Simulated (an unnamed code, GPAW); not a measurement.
# Cl-GeGe-Cl chair bilayer, AA: simulated STM images, part 2 of 3

What would a tunnelling microscope show on Cl-GeGe-Cl chair bilayer, AA?

GPAW 26.7.0 and the unnamed code; unnamed-code plane waves; layer without images along its normal, relaxation of atoms and in-plane cell, with D3(BJ) dispersion (the session's first sound run).

So far. Step 2 (Relaxing the atoms): The relaxation lowered the energy of the cell by 0.299 eV.

### 3. The slab's potential

With the geometry fixed, the planar mean of the potential gives the vacuum level on each side.

This step: GPAW, PAW setups; slab in vacuum (GPAW 26.7.0).

The cell differs from the one that the last finished run ended in (c 50.960 → 30.896 Å).

run.py reads:

```python
import json
import numpy as np
from ase import Atoms
from ase.dft.stm import STM
from gpaw import GPAW, PW

slab = Atoms(
    ['Cl', 'Ge', 'Ge', 'Cl', 'Cl', 'Ge', 'Ge', 'Cl'],
    positions=[
        [2.07186, 1.19619, 9.00000],
        [2.07186, 1.19619, 11.17837],
        [-0.00000, 2.39238, 11.87148],
        [-0.00000, 2.39238, 14.04942],
        [2.07186, 1.19619, 16.84711],
        [2.07186, 1.19619, 19.02505],
        [-0.00000, 2.39238, 19.71816],
        [-0.00000, 2.39238, 21.89654]],
    cell=[[4.14372, -0.0, -0.0], [-2.07186, 3.58856, 0.0], [-0.0, 0.0, 30.8965]],
    pbc=[True, True, False])

slab.calc = GPAW(mode=PW(400), xc='PBE', kpts={'size': (9, 9, 1), 'gamma': True},
                 occupations={'name': 'fermi-dirac', 'width': 0.05}, nbands='140%',
                 convergence={'density': 1e-05}, maxiter=200,
                 poissonsolver={'dipolelayer': 'xy'},
                 symmetry={'tolerance': 1e-3}, txt='slab.txt')
result = {}
energy = slab.get_potential_energy()
fermi = slab.calc.get_fermi_level()
v = slab.calc.get_electrostatic_potential().mean((0, 1)) - fermi
n = slab.calc.get_pseudo_density().mean((0, 1))
L = slab.cell[2, 2]
z = np.arange(len(v)) * L / len(v)
low, high = slab.positions[:, 2].min(), slab.positions[:, 2].max()
below, above = np.interp([low - 6.8, high + 6.8], z, v)
slopes = [np.interp(x, z, np.gradient(v, z)) for x in (low - 6.8, high + 6.8)]
eps = np.array([[slab.calc.get_eigenvalues(k, s) for k in range(len(slab.calc.get_ibz_k_points()))]
                for s in range(slab.calc.get_number_of_spins())]) - fermi
top, bottom = eps[eps < 0].max(), eps[eps > 0].min()
dipole = slab.get_dipole_moment()[2]
print(f'energy {energy:.4f} eV, Fermi level {fermi:.4f} eV, dipole {dipole:.5f} e A')
print(f'potential 6.8 A off the faces, from the Fermi level: lower {below:.4f} eV, upper {above:.4f} eV')
print(f'slope of the potential there: lower {slopes[0]:.5f}, upper {slopes[1]:.5f} eV/A')
print(f'nearest levels on the mesh: {top:.4f} and {bottom:.4f} eV')
print('magnetic moment', round(slab.get_magnetic_moment(), 3))
result.update(energy=energy, fermi=fermi, dipole=dipole, below=below, above=above, slopes=slopes, edges=[top, bottom],
              z=z.tolist(), v=v.tolist(), n=n.tolist(), positions=slab.positions.tolist(),
              forces=slab.get_forces(apply_constraint=False).tolist(), moments=slab.get_magnetic_moments().tolist())

# Images need the states of the whole zone, up to time reversal
slab.calc = slab.calc.fixed_density(symmetry={'point_group': False}, txt='states.txt',
                                    convergence={'bands': 'CBM+1.3'})
stm = STM(slab)
result['stm'] = []
for bias in [-1.0, 1.0]:
    height = high + 3.5
    current = stm.get_averaged_current(bias, height)
    x, y, h = stm.scan(bias, current)
    i, f = divmod(height / L * stm.ldos.shape[2], 1)
    I = abs((1 - f) * stm.ldos[:, :, int(i)] + f * stm.ldos[:, :, int(i) + 1])
    print(f'bias {bias} V: mean current at 3.5 A {current:.4e}, corrugation {np.ptp(h):.4f} A')
    result['stm'].append(dict(bias=bias, current=current, h=(h - high).tolist(), I=I.tolist()))
json.dump(result, open('result.json', 'w'))
```

On the command line:

```sh
$ OMP_NUM_THREADS=1 OPENBLAS_NUM_THREADS=1 python run.py
```

What it wrote:

```text
energy -29.5803 eV, Fermi level -2.0064 eV, dipole 0.00482 e A
potential 6.8 A off the faces, from the Fermi level: lower 6.0546 eV, upper 6.0434 eV
slope of the potential there: lower -0.00020, upper 0.00020 eV/A
nearest levels on the mesh: -0.1159 and 0.0784 eV
magnetic moment 0.0
bias -1.0 V: mean current at 3.5 A 4.5192e-08, corrugation 0.6631 A
bias 1.0 V: mean current at 3.5 A 2.6526e-08, corrugation 0.3770 A
```

This step gave:

- dipole along the normal: 0.004824 e·Å
- levels nearest the Fermi level on the mesh: -0.1159, 0.07839 eV from the Fermi level
- upper work function: 6.043 eV
- lower work function: 6.055 eV
- corrugation -1: 0.6631 Å
- corrugation 1: 0.3770 Å

The electrostatic potential energy of an electron (without an applied field's), less the Fermi level, planar mean oscillates, so the rows of the table below give means over windows of 1 Å about each position, cut where the curve ends. Its maxima inside the range that stand out by 2 % of the span (Å: eV): 9.9: 2.85, 13.1: 2.81, 15.4: 5.56, 17.8: 2.81, 21.0: 2.84. Its minima: 9.0: -7.60, 11.4: -13.5, 14.1: -7.64, 16.8: -7.65, 19.5: -13.5, 21.9: -7.61.

Table of electrostatic potential energy of an electron (without an applied field's), less the Fermi level, planar mean by z; means over each step:

z (Å), electrostatic potential energy of an electron (without an applied field's), less the Fermi level, planar mean (eV) and a bar from the least value:
```
        0        6.1 ##############################
        1        6.1 ##############################
        2        6.1 ##############################
        3        6.1 ##############################
        4        6.1 ##############################
        5        6.1 ##############################
        6        6.1 ##############################
        7        6.0 ##############################
        8        4.6 ###########################
        9       -3.9 ############
       10        1.7 ######################
       11       -8.9 ###
       12       -9.5 ##
       13        1.6 ######################
       14       -4.0 ############
       15        4.2 ###########################
       16        3.6 ##########################
       17       -3.7 ############
       18        1.2 #####################
       19      -10.6 
       20       -7.5 ######
       21        1.7 ######################
       22       -3.7 #############
       23        5.0 ############################
       24        6.0 ##############################
       25        6.0 ##############################
       26        6.0 ##############################
       27        6.0 ##############################
       28        6.0 ##############################
       29        6.0 ##############################
       30        6.0 ##############################
```

The pseudo valence density, planar mean oscillates, so the rows of the table below give means over windows of 1 Å about each position, cut where the curve ends. Its maxima inside the range that stand out by 2 % of the span (Å: e/Å³): 8.8: 0.318, 9.2: 0.319, 10.7: 0.199, 11.6: 0.312, 12.2: 0.199, 13.7: 0.314, 17.2: 0.314, 18.7: 0.199, 19.3: 0.312, 20.2: 0.199, 21.7: 0.319, 22.1: 0.318. Its minima: 9.0: 0.300, 10.1: 0.113, 11.2: 0.132, 12.0: 0.138, 12.9: 0.110, 15.4: 0.0296, 18.0: 0.110, 18.9: 0.138, 19.7: 0.132, 20.8: 0.113, 21.9: 0.300.

The pseudo valence density, planar mean by z; means over each step:

```tsv
z (Å)	pseudo valence density, planar mean (e/Å³)
5	2.9e-6
6	9.1e-5
7	0.00296
8	0.0899
9	0.296
10	0.154
11	0.190
12	0.194
13	0.149
14	0.297
15	0.107
16	0.131
17	0.291
18	0.145
19	0.207
20	0.174
21	0.168
22	0.293
23	0.0663
24	0.00218
25	6.1e-5
26	2.0e-6
```

Tip height over the top atom over a1 and a2. Sample bias -1 V, constant current at the mean current 3.5 Å over the top atom.

Ten even steps from '_' (2.94 Å) to '@' (3.60 Å):
```
##%%%%@@@@@@@@@@@@@@@@@@@@@@@@@@@@%%%%##
%%%%@@@@@@@@@@@@@@%%@@@@@@@@@@@@@@%%%%##
%%@@@@@@@@@@@@%%%%%%%%@@@@@@@@@@@@%%####
%%@@@@@@@@@@%%##**##%%@@@@@@@@@@%%%%##%%
@@@@@@@@@@##**++++**##@@@@@@@@@@%%####%%
@@@@@@@@%%**--::--**%%@@@@@@@@@@%%##%%@@
@@@@@@%%##++::::++##%%@@@@@@%%%%####%%%%
@@@@@@%%**++--++**%%@@@@@@%%%%##**##%%%%
@@@@%%%%##****##%%%%@@@@@@%%##****##%%@@
@@@@@@%%%%##%%%%@@@@@@@@##**++==++**##@@
@@@@@@@@@@@@@@@@@@@@@@##**++----++**##@@
@@@@@@@@@@@@@@@@@@@@##**++--..--++**##@@
@@@@@@@@@@@@@@@@%%%%**++--____--++**%%%%
@@@@@@@@@@@@@@%%%%##++--..__..--++##%%%%
@@@@@@@@@@@@@@%%##**==--------==**##%%@@
%%@@@@@@%%%%%%##****++++++++++****##%%%%
%%%%%%%%%%##########********##########%%
%%%%%%######%%%%%%%%######%%%%%%%%######
########%%%%@@%%%%@@@@@@@@%%%%@@%%%%####
**##%%%%%%@@@@@@@@@@@@@@@@@@@@@@%%%%%%##
```
Columns: a1 from 0 to 0.95; rows upwards: a2 from 0 to 0.95.

Local density of states summed over the bias window over a1 and a2. Sample bias -1 V, constant height 3.5 Å over the top atom.

Ten even steps from '0' (1.10 × 1e-8 arbitrary) to '9' (6.76 × 1e-8 arbitrary):
```
45678988888888987654
56789988767889987655
67899876556789987655
78998754345789987555
89987532235789986556
88875310135788875457
78864200246887754457
88753212357887543457
88654334568875433457
88765556788753212357
88877778887531001357
88888888875310001357
78999987753100001357
89999987542000002457
88888875431000013457
77777654332111233456
66665544443333444455
55555555555555555555
44555677777777776555
44567887888887887654
```
Columns: a1 from 0 to 0.95; rows upwards: a2 from 0 to 0.95.

Tip height over the top atom over a1 and a2. Sample bias 1 V, constant current at the mean current 3.5 Å over the top atom.

Ten even steps from '_' (3.32 Å) to '@' (3.69 Å):
```
____::::--==++************++==--::::____
..::::--==++**##########**++==--::::..__
..::--++**####%%%%%%%%####**++--::......
::--==**##%%%%%%%%%%%%%%##**==--::......
--==++##%%%%@@@@@@@@%%%%##++==--::....::
==++**##%%@@@@@@@@@@%%##**++==--::..::--
++**##%%%%@@@@@@@@%%%%##**++==::....::==
++**##%%%%@@@@@@%%%%##**++==::......::==
++**##%%%%@@@@%%%%##**++==::........::==
++**##%%%%%%%%%%##**++==--..........--==
++**####%%%%####**++==--::........::--==
++****######****++==--::..______..::--==
++++++****++++++==::....________....::==
======++========::......______......::==
--------------::........____........::--
::::::::::::::......................::::
..::::................::::..............
..__........::::::::------::::::::......
______....::--================--::....__
____....::--==++++++++++++++==--::....__
```
Columns: a1 from 0 to 0.95; rows upwards: a2 from 0 to 0.95.

Local density of states summed over the bias window over a1 and a2. Sample bias 1 V, constant height 3.5 Å over the top atom.

Ten even steps from '_' (1.83 × 1e-8 arbitrary) to '@' (4.45 × 1e-8 arbitrary):
```
____....::::--====++++====--::::....____
__....::--==++++******++++==--::....____
....::--==++**########**++==--::....____
..::--==++**##%%@@%%##**++==--::..______
::::==++**%%@@@@@@@@%%**++==::::..____..
::--++**##@@@@@@@@@@##**++--::....__....
--==++##%%@@@@@@@@%%##++==--::..____..::
--==**##@@@@@@@@@@##**==--::..______..::
--++**##%%@@@@%%##**++--::..________..::
==++**####%%####**++==--..__________..--
--==++********++==----::..________..::--
--==++++++++++==--::....__________....::
----========----::..________________..::
::::------::::::..__________________..::
::::::::::::....____________________....
..............______________________....
........______________....______________
____________..........::..........______
__________....::::::----::::::....______
______....::::------==------::::....____
```
Columns: a1 from 0 to 0.95; rows upwards: a2 from 0 to 0.95.

Force by atom:

```tsv
atom	x (eV/Å)	y (eV/Å)	z (eV/Å)	size
Cl1	0.000	0.000	-0.146	0.146
Ge2	0.000	0.000	0.049	0.049
Ge3	0.000	0.000	-0.081	0.081
Cl4	0.000	0.000	0.093	0.093
Cl5	0.000	0.000	-0.093	0.093
Ge6	0.000	0.000	0.081	0.081
Ge7	0.000	0.000	-0.049	0.049
Cl8	0.000	0.000	0.146	0.146
```

The potential is flat to 2.0e-4 eV/Å where it is read, so the vacuum is wide enough. The geometry is the other program's minimum (found with a dispersion term); here the largest force on a free atom is 0.15 eV/Å.

[end of part 2 of 3]

[Logs are printed without paths, hosts, clocks, repeated set-up lines and the standing remarks that a program may print on its own settings, such as how far it seeks lower states.]

[Hosts, paths, dates, database ids (printed as entryN), source tags and the programs' standing remarks are cut or masked in the printed files.]
